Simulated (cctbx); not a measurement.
# Absolute structure of CdTe3

Space group P-42_1m (no. 113), a = 7.4770 Å, b = 7.4770 Å, c = 4.1340 Å, α = 90.00°, β = 90.00°, γ = 90.00°.

| atom | mult. | x | y | z | Ueq (Å²) |
| --- | --- | --- | --- | --- | --- |
| Te1 | 4 | 0.1979 | 0.6979 | 0.5135 | 0.0034 |
| Te2 | 2 | 0 | 1/2 | 0.8629 | 0.0044 |
| Cd1 | 2 | 0 | 0 | 0 | 0.0037 |

The model was made for the exercise: a known structure type with other elements put in, its volume estimated, not relaxed; displacement parameters are assumed.

Data sets are simulated with cctbx and refined with Bijvoet mates kept apart; Flack x is then fitted as the share of an inverted twin with the atoms fixed, Hooft y from the Bijvoet differences. The group is acentric but holds improper operations, so there is an absolute structure (orientation) and no hand.

Untwinned crystal. What Flack and Hooft values should come out?

| λ (Å) | extinction (unmodelled) | d min (Å) | top counts | error (%) | model | R1 | Flack x | s.u. | Hooft y | s.u. | pairs |
| --- | --- | --- | --- | --- | --- | --- | --- | --- | --- | --- | --- |
| 0.71073 | 0.1 | 0.77 | 5000 | 1.5 | as given | 0.0108 | 0.17 | 0.14 | 0.311 | 0.205 | 108 |
| 0.71073 | 0.1 | 0.77 | 5000 | 1.5 | inverted | 0.0112 | 0.83 | 0.14 | 0.688 | 0.205 | 108 |
| 1.54184 | 0 | 0.83 | 70000 | 2 | as given | 0.0045 | -0.049 | 0.017 | 0.001 | 0.027 | 84 |

With Mo Kα, the s.u. is too large to fix the absolute structure. With Cu Kα, x is within 3 s.u. of 0, so the absolute structure is right. Inverting the model turns x into about 1 − x.

A further crystal gives:

```
  λ (Å)  extinction (unmodelled)  d min (Å)  top counts  error (%)     model      R1  Flack x  s.u.  Hooft y   s.u.  pairs
0.71073                      0.3       0.77       40000        1.5  as given  0.0087     0.49  0.05    0.517  0.067    108
```

**Question.** What is it?

It was simulated as an inversion twin with a fraction 0.5 of the inverted domain. Flack x is over 3 s.u. from both 0 and 1 and reads that fraction.

Measured cost of this study's runs, whether or not they are used above (cctbx, CdTe3), all on 1 thread of Arm Neoverse V2, shared host:

| run | runs | wall time |
| --- | --- | --- |
| simulated reflections | 3 | 0.26 to 0.27 s each |
| refinement | 3 | 0.4 to 0.43 s each |
| refinement (altered settings) | 1 | 0.4 s |

[Logs are printed without paths, hosts, clocks, repeated set-up lines and the standing remarks that a program may print on its own settings, such as how far it seeks lower states.]
